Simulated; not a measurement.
Entries from a set of simulations; values are calculated unless marked as measured.

```
Simulated STM of Mo(110)-(2x2)-Co surface alloy
1.0
     5.45596    0.00000    0.00000
     1.81865    5.14393    0.00000
     0.00000    0.00000   23.98216
Mo Co
15 1
Direct
  0.00000 0.00000 0.35443
  0.00000 0.50000 0.35443
  0.50000 0.00000 0.35443
  0.50000 0.50000 0.35443
  0.25000 0.25000 0.44731
  0.25000 0.75000 0.44731
  0.75000 0.25000 0.44731
  0.75000 0.75000 0.44731
  0.99576 0.99576 0.54029
  0.00465 0.49535 0.53886
  0.49535 0.00465 0.53886
  0.50424 0.50424 0.54029
  0.25000 0.25000 0.62507
  0.25000 0.75000 0.62580
  0.75000 0.25000 0.62580
  0.75000 0.75000 0.61802
# method: plane-wave DFT, PBEsol, built-in PAW; Tersoff-Hamann images (and 3 further levels or steps)
# program: unnamed code
# settings of one run: cutoff 420 eV, 12×12×1 k-mesh, Fermi-Dirac occupations, smearing width 0.05 eV, collinear spin, surface Mo(110)-(2x2)-Co surface alloy, biases (-0.3, -1, -2, 0.3, 1, 2) V, heights (3, 5) Å, PAW set soft 2, starting moments on Co, summing to 2 μB
# cost: 6 runs, 67 min in all on 4 threads of Arm Neoverse V1, shared host (the runs of this entry)
# notes: The run is spin-polarised, with a total moment of 1.23 μB a cell (absolute 1.74). The program’s warnings: xc potential rough in thin density. The in-plane cell was held at the value typed in, not relaxed. Spin-orbit coupling is left out, which matters for the bands of elements this heavy.
# work function: 4.51 eV
# filled states, sample bias -0.3 V, setpoint the mean density at 3 Å: corrugation 0.24 Å, highest over Mo
# filled states, sample bias -0.3 V, setpoint the mean density at 5 Å: corrugation 0.14 Å, highest over Mo
# filled states, sample bias -1 V, setpoint the mean density at 3 Å: corrugation 0.24 Å, highest over Mo
# filled states, sample bias -1 V, setpoint the mean density at 5 Å: corrugation 0.12 Å, highest over Mo
# filled states, sample bias -2 V, setpoint the mean density at 3 Å: corrugation 0.16 Å, highest over Mo
# filled states, sample bias -2 V, setpoint the mean density at 5 Å: corrugation 0.093 Å, highest over Mo
# empty states, sample bias +0.3 V, setpoint the mean density at 3 Å: corrugation 0.45 Å, highest over Mo
# empty states, sample bias +0.3 V, setpoint the mean density at 5 Å: corrugation 0.29 Å, highest over Mo
# empty states, sample bias +1 V, setpoint the mean density at 3 Å: corrugation 0.55 Å, highest 1.1 Å off the nearest upper atom (Mo)
# empty states, sample bias +1 V, setpoint the mean density at 5 Å: corrugation 0.28 Å, highest 1.1 Å off the nearest upper atom (Mo)
# empty states, sample bias +2 V, setpoint the mean density at 3 Å: corrugation 0.66 Å, highest over Mo
# empty states, sample bias +2 V, setpoint the mean density at 5 Å: corrugation 0.28 Å, highest 1.2 Å off the nearest upper atom (Mo)
```

[Logs are printed without paths, hosts, clocks, repeated set-up lines and the standing remarks that a program may print on its own settings, such as how far it seeks lower states.]

[Hosts, paths, dates, database ids (printed as entryN), source tags and the programs' standing remarks are cut or masked in the printed files.]
